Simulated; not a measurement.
# Li2TeH2O (built on the sites of a database entry of LiHO): a soft mode frozen in

Which phase does Li2TeH2O (built on the sites of a database entry of LiHO) fall into along its unstable mode, and how much energy does it gain?

Calculated with an electronic-structure code; DFT PBEsol, scalar-relativistic, plane waves, PAW.

The structure was built from a prototype and need not be the compound's stable phase.

## 1. The starting structure

Symmetry: P4mm, No. 99, tetragonal system. The conventional cell has a = 4.245 Å, b = 4.245 Å, c = 4.281 Å, α = 90.00°, β = 90.00°, γ = 90.00°. Li has 2 O at 2.14 Å and 4 H at 2.25 to 2.48 Å and 2 Te at 2.81 Å nearest. Nearest to H lie 1 O at 0.98 Å. H has 1 Te at 1.69 Å nearest. O has 1 H at 0.98 Å and 4 Li at 2.14 Å nearest. Nearest to Te lie 2 H at 1.69 to 2.59 Å and 4 Li at 2.81 Å. Farther neighbours and most contacts between anions are not listed.

## 2. Response at finite wavevector

The cell comes from relaxations at this level that are not shown. Stability and thermal properties need the whole zone. Linear response on a 4×4×4 q mesh gives force constants as far as a supercell of that size would.

File input.yaml:

```yaml
crystal:
  lattice:
    - [4.244766006, 0.0, 0.0]
    - [0.0, 4.244766006, 0.0]
    - [0.0, 0.0, 4.2805578995]
  atoms:
    - { symbol: Li, position: [0.0, 0.0, 0.1464530351] }
    - { symbol: Li, position: [0.5, 0.5, 0.1464530351] }
    - { symbol: H, position: [0.0, 0.5, 0.4478791557] }
    - { symbol: H, position: [0.5, 0.0, 0.323172483] }
    - { symbol: O, position: [0.0, 0.5, 0.2185863985] }
    - { symbol: Te, position: [0.5, 0.0, 0.7174558926] }
kpoints:
  mp_grid: { grid: [8, 8, 8] }
hamiltonian:
  xc: pbesol
scf:
  occupations: { method: gaussian, width: 0.01 }
output:
  eigenvalues: true
phonons:
  method: dfpt
  qmesh: [4, 4, 4]
  temperatures: { t_max: 1000, t_step: 50 }
  qpath:
    path:
      - [[0.0, 0.0, 0.0], [0.0, 0.5, 0.0], [0.5, 0.5, 0.0], [0.0, 0.0, 0.0], [0.0, 0.0, 0.5], [0.0, 0.5, 0.5], [0.5, 0.5, 0.5], [0.0, 0.0, 0.5]]
      - [[0.0, 0.5, 0.0], [0.0, 0.5, 0.5]]
      - [[0.5, 0.5, 0.0], [0.5, 0.5, 0.5]]
    npoints: 10
```

The run is started by

```
dft run input.yaml --threads 8 --pin off --max-ram 14336MiB --backend cpu --events-out ev --progress --plain --runs-dir out
```

Numbers of over 12 decimals in the logs are rounded to 6 here.

What it wrote:

```text
Warning: phonons: the dynamical matrix that this run interpolates holds no multipole term above the dipole-dipole one, and a site of this crystal is no centre of inversion, so its interpolated transverse optical and acoustic branches and sound speeds can stay off near Gamma, and the density of states and the thermodynamics with them. What a run solves at a wave vector of phonons.qpoints, Gamma apart, where the deck admits one, is free of this, and under fd what a larger phonons.supercell samples
Engine: dft, x86_64-unknown-linux-gnu
Pseudopotentials: kind: paw
Pseudopotential: Li, paw, valence charge 3, recommended cutoff 420 eV (normal), Li.paw
Pseudopotential: H, paw, valence charge 1, recommended cutoff 420 eV (normal), H.paw
Pseudopotential: O, paw, valence charge 6, recommended cutoff 420 eV (normal), O.paw
Pseudopotential: Te, paw, valence charge 16, recommended cutoff 420 eV (normal), Te.paw
Functional definition: PBEsol
  exchange = pbesol_x
  correlation = pbesol_c
Crystal: 6 atoms, lattice volume = 77.127 Å³
Basis set: ecut = 420 eV, 1511 PW (Γ), exchange–correlation on 60×60×60 points (8 copies of the dense FFT grid, shifted against one another)
Bands: 21, of which v1, the nominal top of the filled ones, is band 15 counted from 1 (14 counted from 0)
Symmetry: 8 space group operations
k-points: 75 of 512 (time reversal used)
Non-local potential: Li, projectors of the file, l = 0: 3, l = 1: 2, l = 2: 1
Non-local potential: H, projectors of the file, l = 0: 2, l = 1: 1
Non-local potential: O, projectors of the file, l = 0: 2, l = 1: 2, l = 2: 1
Non-local potential: Te, projectors of the file, l = 0: 2, l = 1: 2, l = 2: 2, l = 3: 2
PAW form: soft (Blöchl's): semilocal exchange-correlation on the pseudo side does not see the compensation charge
PAW frozen core: O, regenerated for the run's functional, and the local potential with it (the file was generated under x = pbe(κ = 0.804, μ = 0.219515), c = pbe(β = 0.066725))
PAW frozen core: Te, regenerated for the run's functional, and the local potential with it (the file was generated under x = pbe(κ = 0.804, μ = 0.219515), c = pbe(β = 0.066725))
PAW one-centre angular grid: Li, 110 points (default); XC on 64 Gauss nodes
PAW one-centre angular grid: H, 110 points (default); XC on 64 Gauss nodes
PAW one-centre angular grid: O, 110 points (default); XC on 64 Gauss nodes
PAW one-centre angular grid: Te, 590 points (default); XC on 64 Gauss nodes
Initial density: superposition of atomic densities (neutral atoms: chi_scale 0, normalization atom), corrected by the library's trained network
Initial wavefunctions: pseudopotential atomic-orbital guess
Functional: x = pbesol(κ = 0.804, μ = 0.123457), c = pbesol(β = 0.046)
SCF iter   1: F=—  HF=-7902.180484 eV  |F-HF|=—  |Δ(HF+E_count)|=         —  Δρ=7.31e-3  dr2=4.01e-2  ethr=1.77e-3  ⟨swp⟩=7.0  Hψ=8764  notcnv=0
preconditioner: auto → Resta (q_TF=auto, 2.331 Å⁻¹)  ε∞=3.4  [insulator: Δε(μ)=0.292 eV  Ē_g=10.190 eV  σ=0.010 eV  W_gap=1.00  n_scr=18 (ndim 8)  ℏωp=15.8 eV  f_vac=0.010  D(μ)=0.00/eV (n_scr^D=0)  ε∞_Penn≈3.4]
SCF iter   2: F=—  HF=-7902.168207 eV  |F-HF|=—  |Δ(HF+E_count)|=   1.23e-2  Δρ=2.82e-3  dr2=7.66e-3  ethr=1.34e-4  ⟨swp⟩=2.3  Hψ=2735  notcnv=0  defer=111
SCF iter   3: F=—  HF=-7902.166177 eV  |F-HF|=—  |Δ(HF+E_count)|=   2.03e-3  Δρ=1.70e-3  dr2=1.88e-3  ethr=2.55e-5  ⟨swp⟩=2.9  Hψ=2452  notcnv=0  defer=116
SCF iter   4: F=—  HF=-7902.165813 eV  |F-HF|=—  |Δ(HF+E_count)|=   3.64e-4  Δρ=3.81e-4  dr2=1.34e-4  ethr=6.26e-6  ⟨swp⟩=2.0  Hψ=2387  notcnv=0  defer=116
SCF iter   5: F=—  HF=-7902.165838 eV  |F-HF|=—  |Δ(HF+E_count)|=   2.45e-5  Δρ=1.41e-4  dr2=1.47e-5  ethr=4.47e-7  ⟨swp⟩=2.0  Hψ=2508  notcnv=0  defer=116
SCF iter   6: F=—  HF=-7902.165832 eV  |F-HF|=—  |Δ(HF+E_count)|=   5.67e-6  Δρ=4.42e-5  dr2=1.01e-6  ethr=4.91e-8  ⟨swp⟩=2.0  Hψ=2434  notcnv=0  defer=116
SCF iter   7: F=—  HF=-7902.165834 eV  |F-HF|=—  |Δ(HF+E_count)|=   1.98e-6  Δρ=8.64e-6  dr2=6.34e-8  ethr=3.35e-9  ⟨swp⟩=2.0  Hψ=2436  notcnv=0  defer=116
SCF iter   8: F=—  HF=-7902.165834 eV  |F-HF|=—  |Δ(HF+E_count)|=   5.54e-9  Δρ=2.50e-6  dr2=4.50e-9  ethr=2.11e-10  ⟨swp⟩=2.0  Hψ=2434  notcnv=0  defer=116
SCF iter   9: F=—  HF=-7902.165834 eV  |F-HF|=—  |Δ(HF+E_count)|=  8.28e-10  Δρ=1.00e-6  dr2=6.75e-10  ethr=1.50e-11  ⟨swp⟩=2.0  Hψ=2422  notcnv=0  defer=116
SCF iter  10: F=—  HF=-7902.165834 eV  |F-HF|=—  |Δ(HF+E_count)|=  2.23e-10  Δρ=1.53e-7  dr2=2.00e-11  ethr=2.25e-12  ⟨swp⟩=2.0  Hψ=2434  notcnv=0  defer=116
[...]
SCF 1 converged in 11 iterations: F = -7902.165834 eV  dr2 = 1.15e-12
  greatest PAW one-centre occupation: 1.000 electrons in one spin orbital (limit 2), on the Li atom at site 1 (counted from 0), in its partial waves of l = 0
Initial density: read from a saved state, or passed on in memory by an earlier SCF of this step, an earlier step, the calling program or the single point that the run made first
[...]
eigensolver tolerance schedule: the retry pair's looser diagonalisation over-reported the residual by 119572.28 of it (diagonalisation noise at an unbounded share of the residual, at the tolerance the schedule requests for it); recorded, not acted on — ethr = c·dr2/N_el stays at c = 1.0e-1
preconditioner: auto → Resta (q_TF=auto, 2.331 Å⁻¹)  ε∞=3.4  [insulator: Δε(μ)=0.185 eV  Ē_g=10.201 eV  σ=0.010 eV  W_gap=1.00  n_scr=18 (ndim 8)  ℏωp=15.8 eV  f_vac=0.007  D(μ)=0.00/eV (n_scr^D=0)  ε∞_Penn≈3.4]
[...]
SCF iter   5: F=—  HF=-7902.165834 eV  |F-HF|=—  |Δ(HF+E_count)|=  1.46e-11  Δρ=1.61e-7  dr2=1.90e-11  ethr=1.00e-12  ⟨swp⟩=1.0  Hψ=1575  notcnv=0
SCF iter   6: F=-7902.165834 eV  HF=-7902.165834 eV  |F-HF|=9.09e-13  |Δ(HF+E_count)|=  4.55e-12  Δρ=7.47e-8  dr2=3.92e-12  ethr=1.00e-12  ⟨swp⟩=2.4  Hψ=3058  notcnv=0
SCF 2 converged in 6 iterations: F = -7902.165834 eV  dr2 = 3.92e-12
k-points: 170 of 512 (irreducible under 2 space group operations, time reversal used)
iter 1 solved again at ethr=1.62e-7 eV; its pass at ethr=3.10e-3 eV (dr2=4.85e-5 eV) is discarded
SCF iter   1: F=—  HF=-7902.165833 eV  |F-HF|=—  |Δ(HF+E_count)|=         —  Δρ=6.42e-7  dr2=3.31e-10  ethr=1.62e-7  ⟨swp⟩=3.0  Hψ=24127  notcnv=0  defer=672
eigensolver tolerance schedule: the retry pair's looser diagonalisation over-reported the residual by 146546.23 of it (diagonalisation noise at an unbounded share of the residual, at the tolerance the schedule requests for it); recorded, not acted on — ethr = c·dr2/N_el stays at c = 1.0e-1
[...]
ω (cm⁻¹)  modes    IR ((D/Å)²/amu)
       -311.73      2             1.2757
        156.26      2             5.6686
        157.11      1             4.4117
        188.81      1             0.0000
        203.41      2             9.7607
        293.15      1            12.8638
        368.67      2             7.2546
        680.09      2            14.0828
       1819.11      1             3.1459
       3563.96      1             0.9051
  optical modes at Γ + LO–TO along q̂ = [1.0000, 0.0000, 0.0000]:
      ω (cm⁻¹)  modes    IR ((D/Å)²/amu)
       -311.73      1             0.6378
       -307.90      1             0.2870
        156.26      1             2.8343
        157.11      1             4.4117
        170.26      1             0.1944
        188.81      1             0.0000
        203.41      1             4.8803
        260.84      1             3.5408
        293.15      1            12.8638
[...]
optical modes at Γ + LO–TO along q̂ = [0.0000, 1.0000, 0.0000]:
      ω (cm⁻¹)  modes    IR ((D/Å)²/amu)
[...]
1819.11      1             3.1459
       3563.96      1             0.9051
  optical modes at Γ + LO–TO along q̂ = [0.0000, 0.0000, 1.0000]:
      ω (cm⁻¹)  modes    IR ((D/Å)²/amu)
       -311.73      2             1.2757
        156.26      2             5.6686
        183.76      1             0.9739
        188.81      1             0.0000
        203.41      2             9.7607
        368.67      2             7.2546
        386.14      1            16.1463
        680.09      2            14.0828
       1822.82      1             3.2881
       3564.49      1             0.9182
--- Phonons (arbitrary-q DFPT): 18 irreducible q on the 4×4×4 mesh ---
  q = [0.0000, 0.0000, 0.0000] (star 1, of the zone-centre solve; hermiticity 7.47e-8, symmetrization 1.96e-13): -311.73 -311.73 -0.00 0.00 0.00 156.26 156.26 157.11 188.81 203.41 203.41 293.15 368.67 368.67 680.09 680.09 1819.11 3563.96
  q = [0.0000, 0.0000, 0.2500] (star 2, 11 solved perturbations in 1880 linear systems a pass and spin channel, the states on 200 of 512 k-point pairs; hermiticity 1.02e-7, symmetrization 2.82e-14): -219.45 -219.45 52.70 52.70 63.21 155.97 155.97 178.94 201.17 201.19 201.19 406.80 409.51 409.51 678.39 678.39 1906.67 3564.78
  q = [0.0000, 0.0000, -0.5000] (star 1, 11 solved perturbations in 1175 linear systems a pass and spin channel, the states on 125 of 512 k-point pairs; hermiticity 1.01e-7, symmetrization 2.51e-12): -118.52 -118.52 93.51 115.88 115.88 151.79 151.79 169.77 198.62 198.62 212.29 420.20 477.39 477.39 676.27 676.27 1959.57 3565.12
  q = [0.0000, 0.2500, 0.0000] (star 4, 18 solved perturbations on 200 of 512 k-point pairs; hermiticity 6.79e-8, symmetrization 2.97e-14): -301.34 -298.42 44.64 47.51 68.91 154.34 159.96 166.50 198.33 212.10 253.00 302.02 366.30 411.03 681.63 717.98 1818.22 3563.86
  q = [0.0000, 0.2500, 0.2500] (star 8, 18 solved perturbations on 320 of 512 k-point pairs; hermiticity 1.54e-7, symmetrization 3.38e-14): -209.69 -178.61 45.66 74.44 90.09 153.39 161.06 180.51 196.59 207.91 252.12 323.08 406.07 407.54 682.78 720.15 1902.37 3564.49
  q = [0.0000, 0.2500, -0.5000] (star 4, 18 solved perturbations on 200 of 512 k-point pairs; hermiticity 8.95e-8, symmetrization 7.34e-14): -115.20 -29.13 70.48 108.24 127.14 154.49 173.73 195.20 195.62 208.18 252.74 340.17 461.02 474.06 683.58 722.18 1955.46 3565.04
  q = [0.0000, -0.5000, 0.0000] (star 2, 18 solved perturbations on 125 of 512 k-point pairs; hermiticity 6.34e-8, symmetrization 3.49e-14): -296.42 -290.78 62.42 76.04 99.45 147.73 165.15 169.90 193.13 213.66 251.74 313.49 364.01 418.37 683.66 722.00 1817.61 3563.79
  q = [0.0000, -0.5000, 0.2500] (star 4, 18 solved perturbations on 200 of 512 k-point pairs; hermiticity 1.42e-7, symmetrization 3.39e-14): -199.65 -169.70 54.95 88.91 103.06 143.23 176.11 184.74 192.17 219.72 264.73 326.83 382.44 402.26 687.80 739.22 1899.50 3564.41
  q = [0.0000, -0.5000, -0.5000] (star 2, 18 solved perturbations on 125 of 512 k-point pairs; hermiticity 6.90e-8, symmetrization 3.47e-14): -112.29 29.43 41.20 116.96 138.56 157.69 191.44 191.67 203.50 220.06 281.44 361.81 404.59 470.19 691.83 751.55 1951.89 3565.11
  q = [0.2500, 0.2500, 0.0000] (star 4, 11 solved perturbations in 2960 linear systems a pass and spin channel, the states on 320 of 512 k-point pairs; hermiticity 8.70e-8, symmetrization 5.59e-13): -307.33 -284.67 53.16 56.00 88.85 107.45 165.51 187.06 187.76 231.71 276.47 305.92 346.72 436.19 683.90 701.42 1817.93 3563.72
  q = [0.2500, 0.2500, 0.2500] (star 8, 11 solved perturbations in 4736 linear systems a pass and spin channel, the states on 512 of 512 k-point pairs; hermiticity 1.82e-7, symmetrization 2.86e-13): -190.31 -154.35 57.54 65.15 98.37 121.05 175.41 184.97 189.34 229.95 272.94 311.03 375.36 418.77 682.83 711.31 1900.92 3564.29
  q = [0.2500, 0.2500, -0.5000] (star 4, 11 solved perturbations in 2960 linear systems a pass and spin channel, the states on 320 of 512 k-point pairs; hermiticity 7.38e-8, symmetrization 3.09e-14): -50.36 22.99 61.69 77.68 145.98 178.33 178.48 199.59 212.97 217.36 273.44 314.29 436.93 463.95 681.19 718.92 1953.26 3564.86
  q = [0.2500, -0.5000, 0.0000] (star 4, 18 solved perturbations on 200 of 512 k-point pairs; hermiticity 9.69e-8, symmetrization 3.78e-14): -305.74 -293.97 63.59 77.24 78.68 95.07 173.49 178.11 209.56 231.60 283.44 322.14 338.12 450.24 686.25 699.48 1817.31 3563.61
  q = [0.2500, -0.5000, 0.2500] (star 8, 18 solved perturbations on 320 of 512 k-point pairs; hermiticity 2.06e-7, symmetrization 7.18e-15): -170.92 -169.34 65.61 70.58 97.07 119.19 176.58 181.54 210.74 230.79 285.89 326.79 352.90 415.93 688.10 706.93 1899.54 3564.16
  q = [0.2500, -0.5000, -0.5000] (star 4, 18 solved perturbations on 200 of 512 k-point pairs; hermiticity 5.76e-8, symmetrization 3.53e-14): -31.62 31.18 54.51 65.65 164.98 165.30 193.07 212.79 224.84 229.13 289.34 359.57 386.47 442.94 689.04 711.88 1951.62 3564.74
  q = [-0.5000, -0.5000, 0.0000] (star 1, 11 solved perturbations in 1175 linear systems a pass and spin channel, the states on 125 of 512 k-point pairs; hermiticity 7.98e-8, symmetrization 5.82e-13): -314.05 -314.05 -19.54 64.41 82.10 82.10 181.28 181.28 237.74 254.01 254.01 324.14 363.49 473.33 687.49 687.49 1816.93 3563.48
  q = [-0.5000, -0.5000, 0.2500] (star 2, 11 solved perturbations in 1880 linear systems a pass and spin channel, the states on 200 of 512 k-point pairs; hermiticity 1.52e-7, symmetrization 2.02e-13): -169.53 -169.53 -16.50 78.51 108.61 108.61 174.60 174.60 235.81 269.07 269.07 323.15 346.37 422.26 687.01 687.01 1899.71 3563.96
  q = [-0.5000, -0.5000, -0.5000] (star 1, 11 solved perturbations in 1175 linear systems a pass and spin channel, the states on 125 of 512 k-point pairs; hermiticity 5.53e-8, symmetrization 1.62e-12): -12.33 29.95 29.95 89.28 156.73 156.73 211.92 211.92 233.58 322.17 330.72 344.58 344.58 391.42 685.72 685.72 1951.61 3564.44
  sum rule: each row above includes the acoustic sum rule's correction from the zone centre's row sums; it moved no ω² by more than (3.28 cm⁻¹)²
  mesh force constants: q→R imaginary residual 0.00e0; ASR residual 2.745e-4 → 0.000e0 eV/Å²; symmetrization residual 2.842e-14 eV/Å²
  interpolated dispersion: 94 rows × 18 modes
  density of states and harmonic sums: on the 16×16×16 q-mesh, interpolated from the force constants of a 4×4×4 supercell (with the dipole–dipole term)
  largest difference from the sums on the solved wave vectors: F 1.86e-2 eV, S 2.38e-5 and C_V 5.13e-6 eV/K
  zero-point energy: 0.584061 eV/cell   skipped modes (ω ≤ 0): 750, of them read as no rigid motion or as one in doubt: 747 (1.861e0 modes/cell left out, lowest -314.05 cm⁻¹)   left out of the sums: 1.03e-1 of the cell's modes: C_V's classical limit lies that fraction below 3 k_B per atom; for a crystal, a wire or a layer, F and S can be off by more, and a phonons.interpolated_qmesh denser along its periods is the remedy for the sampling
[key lines of the parts left out:]
SCF converged after 11 iterations
Free energy (F): -7902.165834 eV
Fermi energy:    4.713731 eV
```

Wall time 5.8 min (8 threads of AMD EPYC 9R45, shared host); peak memory 2.1 GiB; 42 min of CPU time.

The column dr2 measures how far the density is from self-consistency, as an energy; F and HF (Harris–Foulkes) agree once it is small.

Numbers from this step:

```yaml
gap_on_the_k_mesh: 0.1849 eV
volume_per_atom: 12.85 Å³
sum_rule_residual_before_enforcement: 2.74e-4 eV/Å²
lowest_frequency_on_the_path: -314.1 cm⁻¹
point_group: 4mm
highest_frequency_on_the_path_or_at_a_solved_wavevector: 3565 cm⁻¹
highest_optical_mode_at_the_zone_centre_no_lo_to_term: 3564 cm⁻¹
lowest_optical_zone_centre_mode: -311.7 cm⁻¹
lowest_mode_on_the_q_mesh_acoustic_modes_at_gamma_apart: -314.1 cm⁻¹
```

Frequencies (cm⁻¹) solved at each irreducible wavevector; negative means imaginary. Frequencies by wavevector, by row:

| q in reciprocal lattice units | star | mode 1 | mode 2 | mode 3 | mode 4 | mode 16 | mode 17 | mode 18 |
| --- | --- | --- | --- | --- | --- | --- | --- | --- |
| 0 0 0 | 1 | -311.7 | -311.7 | 0 | 0 | 680.1 | 1819 | 3564 |
| 0 0 0.25 | 2 | -219.4 | -219.4 | 52.7 | 52.7 | 678.4 | 1907 | 3565 |
| 0 0 -0.5 | 1 | -118.5 | -118.5 | 93.5 | 115.9 | 676.3 | 1960 | 3565 |
| 0 0.25 0 | 4 | -301.3 | -298.4 | 44.6 | 47.5 | 718 | 1818 | 3564 |
| 0 0.25 0.25 | 8 | -209.7 | -178.6 | 45.7 | 74.4 | 720.1 | 1902 | 3564 |
| 0 0.25 -0.5 | 4 | -115.2 | -29.1 | 70.5 | 108.2 | 722.2 | 1956 | 3565 |
| 0 -0.5 0 | 2 | -296.4 | -290.8 | 62.4 | 76 | 722 | 1818 | 3564 |
| 0 -0.5 0.25 | 4 | -199.7 | -169.7 | 55 | 88.9 | 739.2 | 1900 | 3564 |
| 0 -0.5 -0.5 | 2 | -112.3 | 29.4 | 41.2 | 117 | 751.5 | 1952 | 3565 |
| 0.25 0.25 0 | 4 | -307.3 | -284.7 | 53.2 | 56 | 701.4 | 1818 | 3564 |
| 0.25 0.25 0.25 | 8 | -190.3 | -154.3 | 57.5 | 65.2 | 711.3 | 1901 | 3564 |
| 0.25 0.25 -0.5 | 4 | -50.4 | 23 | 61.7 | 77.7 | 718.9 | 1953 | 3565 |
| 0.25 -0.5 0 | 4 | -305.7 | -294 | 63.6 | 77.2 | 699.5 | 1817 | 3564 |
| 0.25 -0.5 0.25 | 8 | -170.9 | -169.3 | 65.6 | 70.6 | 706.9 | 1900 | 3564 |
| 0.25 -0.5 -0.5 | 4 | -31.6 | 31.2 | 54.5 | 65.7 | 711.9 | 1952 | 3565 |
| -0.5 -0.5 0 | 1 | -314.1 | -314.1 | -19.5 | 64.4 | 687.5 | 1817 | 3564 |
| -0.5 -0.5 0.25 | 2 | -169.5 | -169.5 | -16.5 | 78.5 | 687 | 1900 | 3564 |
| -0.5 -0.5 -0.5 | 1 | -12.3 | 29.9 | 29.9 | 89.3 | 685.7 | 1952 | 3564 |

Interpolated from a 4×4×4 q mesh, with the LO-TO term (at Γ the limit along the path; where Γ stands inside the path, tables give the limit on arrival). The phonon branches at the labelled points (cm⁻¹):

| point | branch 1 | branch 2 | branch 3 | branch 4 | branch 15 | branch 16 | branch 17 | branch 18 |
| --- | --- | --- | --- | --- | --- | --- | --- | --- |
| Γ | -312 | -308 | 0 | 0 | 680 | 713 | 1819 | 3564 |
| halfway | -301 | -298 | 45 | 48 | 682 | 718 | 1818 | 3564 |
| X | -296 | -291 | 62 | 76 | 684 | 722 | 1818 | 3564 |
| halfway | -306 | -294 | 64 | 77 | 686 | 700 | 1817 | 3564 |
| M | -314 | -314 | -20 | 64 | 688 | 688 | 1817 | 3564 |
| halfway | -307 | -285 | 53 | 56 | 684 | 701 | 1818 | 3564 |
| Γ | -312 | -308 | 0 | 0 | 680 | 713 | 1819 | 3564 |
| halfway | -220 | -220 | 53 | 53 | 678 | 678 | 1907 | 3565 |
| Z | -118 | -118 | 94 | 116 | 676 | 676 | 1960 | 3565 |
| halfway | -115 | -29 | 70 | 108 | 684 | 722 | 1956 | 3565 |
| R | -112 | 29 | 41 | 117 | 692 | 752 | 1952 | 3565 |
| halfway | -32 | 31 | 54 | 66 | 689 | 712 | 1952 | 3565 |
| A | -12 | 30 | 30 | 89 | 686 | 686 | 1952 | 3564 |
| halfway | -50 | 23 | 62 | 78 | 681 | 719 | 1953 | 3565 |
| Z | -118 | -118 | 94 | 116 | 676 | 676 | 1960 | 3565 |
| jump to X | -296 | -291 | 62 | 76 | 684 | 722 | 1818 | 3564 |
| halfway | -200 | -170 | 55 | 89 | 688 | 739 | 1900 | 3564 |
| R | -112 | 29 | 41 | 117 | 692 | 752 | 1952 | 3565 |
| jump to M | -314 | -314 | -20 | 64 | 688 | 688 | 1817 | 3564 |
| halfway | -170 | -170 | -16 | 78 | 687 | 687 | 1900 | 3564 |
| A | -12 | 30 | 30 | 89 | 686 | 686 | 1952 | 3564 |

Symmetry leaves 18 wavevectors to solve. The lowest mode among them, the acoustic zeros apart, lies at q = (-0.5, -0.5, 0) and is imaginary, 314.1i cm⁻¹, so the energy falls along it.

(Continued in part 2 of 4.)

[Logs are printed without paths, hosts, clocks, repeated set-up lines and the standing remarks that a program may print on its own settings, such as how far it seeks lower states.]

[Hosts, paths, dates, database ids (printed as entryN), source tags and the programs' standing remarks are cut or masked in the printed files.]
